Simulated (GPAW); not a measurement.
### A W chain with a Na atom on top of one atom: transmission at several levels

The cell holds 16 atoms: 15 W and 1 Na. Cell: a = 9.000 Å, b = 9.000 Å, c = 33.750 Å, α = 90.0°, β = 90.0°, γ = 90.0°. Regions: left lead, 7 atoms (7 W); channel, 2 atoms (1 W and 1 Na); right lead, 7 atoms (7 W). Vacuum lies along a and b. The structure is stacked along c, and the current runs across the ab planes.

```
method                                             : GPAW LCAO, PAW setups; Landauer transmission from Green's functions with principal layers (ASE), zero bias (and 1 further level or step)
program                                            : GPAW 26.7.0
settings of one run                                : DZP basis, PBE, grid spacing 0.2 Å, smearing width 0.1 eV, energies (-2, 2, 0.05) eV, broadening 0.0001 eV, 1×1×3 SCF mesh, 10 k-points along the leads, period 11.25 Å, temperature 500 K, bias (0.1, 0.2, 0.5, 1, 1.5, 2) V
cost                                               : 6 runs, 27 min in all on 1 thread of Arm Neoverse N1, shared host (the runs of this entry)
notes                                              : The geometry was built from estimated bond lengths and not relaxed, so the numbers describe this model structure. The run had no spin polarisation, so a magnetic state, which chains and small molecules with open shells often have, wasn’t tested. Spin-orbit coupling is left out, which matters for the heavy atoms here. The currents use the zero-bias T(E) throughout, which holds only while the bias is small against the distance to the nearest feature.
conductance                                        : 5.83 G₀
transmission at the Fermi level, mean of the spins : 5.83
thermopower                                        : about 0 (under 1.5 μV/K)
```

In the dzp basis the junction conducts 5.83 G₀ at 500 K, with T = 5.83 a spin at the Fermi level; the sz basis reaches that conductance within 10 %. At the Fermi level the three most open eigenchannels pass 1.00, 1.00 and 1.00.

[Logs are printed without paths, hosts, clocks, repeated set-up lines and the standing remarks that a program may print on its own settings, such as how far it seeks lower states.]

[Hosts, paths, dates, database ids (printed as entryN), source tags and the programs' standing remarks are cut or masked in the printed files.]
